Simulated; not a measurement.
1T-FeClBr bilayer (like faces together) in a perpendicular field. The cell holds 6 atoms: 2 Br, 2 Fe and 2 Cl. Cell: a = 3.618 Å, b = 3.618 Å, c = 26.573 Å, α = 90.0°, β = 90.0°, γ = 120.9°. Regions: layer 1: 1T-FeClBr, 3 atoms (1 Br, 1 Fe and 1 Cl); layer 2: 1T-FeClBr, 3 atoms (1 Br, 1 Fe and 1 Cl). Vacuum lies along c. The calculation used plane-wave DFT, PBEsol+U-D3(BJ), built-in PAW (and 1 further level or step), with cutoff 420 eV, 18×18×1 k-mesh, Fermi-Dirac occupations, smearing width 0.02585 eV, collinear spin, 2 layers, stack 1T-FeClBr bilayer (like faces together), PAW set soft 2, Hubbard terms Fe d U_eff 2 eV, starting moments 0.13 3.48 0.12 -0.13 -3.48 -0.12 μB in one of its runs. The gap without field is 1.08 eV and the ionisation energy, upper face is 6.03 eV. The electron affinity, upper face is 4.95 eV. The equivalent conductor thickness, atoms held is 8.64 Å. It took 9 runs, 3.6 h in all on 4 threads of Arm Neoverse V1, shared host (the runs of this entry). The induced dipole equals that of a perfect conductor 8.64 Å thick, while the outer atoms lie 8.57 Å apart; an out-of-plane ε follows only once a thickness t is chosen, by 1 − 1/ε = 8.64 Å / t. The gap goes from 1.08 eV to 0.68 eV at 0.25 V/Å. The run is spin-polarised, with a total moment of 0.00 μB a cell (absolute 8.00). The program's warnings: dispersion switch in reach, stability check not made and vacuum below Fermi. Semilocal functionals give gaps that are too small, and excitons are not included. Spin-orbit coupling is left out.

```xyz
6
Lattice="3.6183 -0.0273 0.0000 -1.8328 3.1199 0.0000 0.0000 0.0000 26.5729" Properties=species:S:1:pos:R:3
Br    1.8115    1.0159    9.0000
Fe    0.0078   -0.0045   10.5400
Cl    0.0001    2.0617   11.8588
Br   -0.0122    0.0070   17.5729
Fe   -0.0306    2.0794   16.0327
Cl    1.7944    1.0258   14.7137
```

[Logs are printed without paths, hosts, clocks, repeated set-up lines and the standing remarks that a program may print on its own settings, such as how far it seeks lower states.]

[Hosts, paths, dates, database ids (printed as entryN), source tags and the programs' standing remarks are cut or masked in the printed files.]

[Maps of the electrostatic potential energy from the program leave out the sawtooth potential of an applied field or a dipole correction, so their vacuum need not be flat; planar profiles and work functions include it.]
